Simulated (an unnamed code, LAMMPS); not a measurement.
# Glassy 75Sc2O3-25SiO2 (mol %) (72 atoms): a short ab initio trajectory, part 2 of 2

Wanted: a short trajectory of glassy 75Sc2O3-25SiO2 (mol %) (72 atoms) with its pair distributions.

unnamed code; Kohn-Sham DFT, r2SCAN, PAW (set soft_2), plane waves.

The cell: 24 Sc, 4 Si and 44 O. The quench rate of 20 K/ps is many orders above laboratory rates. The network of bonds at the start is that of the classical potential that made the cell. Only the Γ point is sampled, in a cell whose shortest periodic width is 10 Å.

So far, density (g/cm³): step 5 (local order late in the run) 3.40.

### 6. Single point at the last frame (continued)

Density of states as counts of states in windows of 1 eV (from the Fermi level), total and the larger projections:

| from (eV) | to (eV) | total | O p | Sc d | O s |
| --- | --- | --- | --- | --- | --- |
| -18 | -17 | 29.2 | 0.1 | 1.5 | 23.6 |
| -17 | -16 | 40.3 | 0.1 | 2.9 | 34.2 |
| -16 | -15 | 1.8 | 0.0 | 0.1 | 1.6 |
| -15 | -8 | 0.0 | 0.0 | 0.0 | 0.0 |
| -8 | -7 | 2.0 | 1.4 | 0.0 | 0.1 |
| -7 | -6 | 4.0 | 2.7 | 0.2 | 0.4 |
| -6 | -5 | 3.8 | 2.7 | 0.2 | 0.2 |
| -5 | -4 | 19.4 | 14.6 | 1.4 | 0.5 |
| -4 | -3 | 44.0 | 34.5 | 6.5 | 0.3 |
| -3 | -2 | 71.2 | 57.9 | 10.3 | 0.3 |
| -2 | -1 | 70.6 | 61.0 | 7.4 | 0.3 |
| -1 | 0 | 48.4 | 44.5 | 2.8 | 0.2 |
| 0 | 1 | 0.6 | 0.5 | 0.0 | 0.0 |
| 1 | 3 | 0.0 | 0.0 | 0.0 | 0.0 |
| 3 | 4 | 0.8 | 0.0 | 0.6 | 0.0 |
| 4 | 5 | 33.8 | 2.1 | 29.4 | 0.4 |

The curve was stored every 0.10 eV, coarse against its broadening of 0.08 eV, so these counts are rough.

With fixed occupations the program's Fermi level is the highest filled level; weight inside the gap is the broadening of levels at its edges.

Between -26 and -18 eV lie 17 more states.

The stored curve holds about 352 of the 544 electrons; the rest, give or take the few that broadening carries across the Fermi level, lie in deeper levels below its range.

The levels nearest the highest filled one (over half full), pooled over k-points and spins:

| level less the highest filled one (eV) | occupation |
| --- | --- |
| -0.284 | 2 |
| -0.234 | 2 |
| -0.189 | 2 |
| -0.0944 | 2 |
| -0.0738 | 2 |
| 0 | 2 |
| 4.06 | 0 |
| 4.13 | 0 |
| 4.25 | 0 |
| 4.29 | 0 |
| 4.37 | 0 |
| 4.48 | 0 |

Electrostatic potential energy in the bc plane at fractional x = 0.683, with atoms of Sc and Si and O within 0.2 Å of it. With pseudopotentials it is smooth inside the atoms' cores, unlike the true potential.

Ten even steps from '0' (-43 eV) to '9' (13 eV), each cell a mean:
```
589986324784116999977998875
159973001588668999999998841
169974002689999999999999851
799986445789999999999999997
999998878899999999999999999
999999999999999999889999999
889999999999999998878999998
778997789999988987767899987
668996689999423787667899987
778999899998301687767899987
888999998889645898888999998
999999998899999999999999999
999999998999999999888999999
999999744799999997556899999
877899511599999984102689999
643579733799999983000588998
300168988877899985213634787
200158987523689988767622587
522478986100378999999855898
876776686100378999999999999
999841267423689999999999999
999941168777899999999999999
999985688888668999999999999
999998777884116999977999889
```
Columns run along b (9.7 Å; values clipped at the 3rd and 97th percentile), rows up along c (9.7 Å). Atoms in or near the plane, at fractional coordinates: Sc at (0.39, 0.20), Sc at (0.07, 0.27), Si at (0.70, 0.35), O at (0.20, 0.11), O at (0.49, 0.60), O at (0.47, 0.99), O at (0.99, 0.91).

Valence density in the bc plane at fractional x = 0.683, with atoms of Sc and Si and O within 0.2 Å of it. It is the smooth field of the valence electrons, not physical close to the nuclei.

Ten even steps from '0' (0.0 e/Å³) to '9' (6.6 e/Å³), each cell a mean:
```
210001342003872000011100012
830002795101220000000000038
720002674100000000000000027
100000121000000000000000001
000000000000000000000000000
000000000000000000111000000
000000000000000000110000000
000001210000111000110000000
100002210001475100110000000
000001100001597200000000000
000000000000243100000000000
000000000000000000000000000
000000000000000000000000000
000000133100000000000000000
000000377300000000000000000
023100244200000000000011000
388510011000000000000244200
399610000243100000000266300
144200001598300000000133100
000012211599300000000000000
000038621243100000000000000
000048720000000000000000000
000013210001220000000000000
000000000003872000012100000
```
Columns run along b (9.7 Å), rows up along c (9.7 Å). Atoms in or near the plane, at fractional coordinates: Sc at (0.39, 0.20), Sc at (0.07, 0.27), Si at (0.70, 0.35), O at (0.20, 0.11), O at (0.49, 0.60), O at (0.47, 0.99), O at (0.99, 0.91).

Mean Löwdin charges: O -0.79, Sc +1.27, Si +1.69 e (they miss 0.47 % of the electrons, so they add up to more than the cell's charge). The largest share in the top eV of filled states is O p (93 % of the projected weight), and in the lowest eV of empty states Sc d (88 % of the projected weight).

Local excerpt of 13 atoms (numbers count through the whole input) about Sc20, which has 7 bonded neighbours where the commonest count for Sc is 6; x, y, z are measured from there.

| atom | x | y | z | distance (Å) | bonds | Löwdin charge (e) | Fx | Fy | Fz (eV/Å) |
| --- | --- | --- | --- | --- | --- | --- | --- | --- | --- |
| Sc20 | 0.00 | 0.00 | 0.00 | 0.00 | 7 | 1.33 | 0.03 | -0.06 | -0.30 |
| O47 | 1.63 | -0.28 | 1.11 | 1.99 | 3 | -0.81 | -0.01 | -0.15 | -2.11 |
| O34 | -0.02 | 1.30 | -1.58 | 2.05 | 3 | -0.72 | -0.19 | 0.47 | -0.66 |
| O63 | -1.57 | -0.15 | 1.52 | 2.19 | 4 | -0.77 | 0.72 | 0.48 | 0.03 |
| O67 | -0.45 | -2.19 | -0.09 | 2.24 | 3 | -0.79 | 0.12 | 0.50 | -0.02 |
| O44 | 0.09 | 2.09 | 1.04 | 2.34 | 4 | -0.76 | -0.75 | -0.24 | -0.85 |
| O68 | 1.49 | -1.00 | -1.55 | 2.37 | 3 | -0.79 | -0.74 | 0.02 | -1.24 |
| O56 | -2.51 | -0.56 | -1.16 | 2.82 | 4 | -0.75 | 0.79 | -1.33 | 0.18 |
| Sc12 | -2.36 | -1.81 | 0.59 | 3.03 | 6 | 1.26 | -0.91 | 0.26 | 0.26 |
| Sc1 | -0.08 | 3.10 | -0.75 | 3.19 | 6 | 1.25 | -0.18 | 0.20 | 1.05 |
| Si25 | 2.03 | -0.65 | 2.61 | 3.37 | 4 | 1.69 | 2.35 | 0.84 | 0.58 |
| Sc16 | 3.11 | -1.22 | -0.45 | 3.37 | 5 | 1.28 | -0.16 | 0.38 | -0.37 |
| O62 | -2.54 | 2.34 | -0.08 | 3.46 | 4 | -0.78 | 0.89 | -0.51 | 0.23 |

The column of bonds counts only the pairs O-Sc within 2.93 Å, O-Si within 2.12 Å; other neighbours, such as metal atoms beside each other in a compound, aren't counted, and periodic images can show an atom twice.

### 7. Results

| Property | Result |
| --- | --- |
| mean temperature, second half | 362.7 K |
| temperature swing, second half | 17.27 K |
| slope of the conserved energy against time, by least squares | -0.0188 meV/atom/ps |
| free energy per atom | -1098.4108 eV/atom |
| pressure | -3.675 GPa |
| r.m.s. force component | 0.7288 eV/Å |
| gap (highest filled to lowest empty level) | 4.057 eV |
| wall time of the 3 DFT runs | 30 min |

Over the second half of 160 fs the temperature averages 363 K with swings of 17 K r.m.s. The conserved energy stays within 0.058 meV/atom, peak to peak. The mean temperature of 363 K lies well off the 300 K of the input: without a thermostat, the energy that the start releases heats the cell. The count of bonds goes from 149 in the first frame to 151 in the last, by one set of cutoffs: 1 pairs passed out of them and 3 came within. The run spans 0.16 ps, too short for its means to be equilibrium values. With the cutoffs above, 52 % of O atoms have 3, 54 % of Sc atoms have 6 and all Si atoms have 4 bonded neighbours. The highest filled and lowest empty levels differ by 4.06 eV (at Γ alone); a semilocal functional tends to put such gaps too low. In a disordered cell it changes from sample to sample, and tail or defect levels can set it.

What to keep in mind: The network of bonds at the start is that of the classical potential that made the cell; in DFT 1 of its 149 bonded pairs passed out of the cutoffs and 3 came within them. The pressure of -3.7 GPa is that of one thermal frame at a volume set beforehand, without the kinetic term.

Wall times in the study that this comes from, which may hold more runs than are used here (Sc6SiO11, 72 atoms), on shared hosts:

| program | run | level | k-mesh | cutoff | hardware | wall time |
| --- | --- | --- | --- | --- | --- | --- |
| unnamed code | SCF | r2SCAN | 1×1×1 | 500 eV | 4 threads of Arm Neoverse V2 | 21 s |
| unnamed code | dynamics of 160 steps | r2SCAN | 1×1×1 | 500 eV | 4 threads of Arm Neoverse V2 | 29 min |
| unnamed code | SCF and DOS | r2SCAN | 1×1×1 | 500 eV | 4 threads of Arm Neoverse V2 | 29 s |

[Logs are printed without paths, hosts, clocks, repeated set-up lines and the standing remarks that a program may print on its own settings, such as how far it seeks lower states.]

[Hosts, paths, dates, database ids (printed as entryN), source tags and the programs' standing remarks are cut or masked in the printed files.]
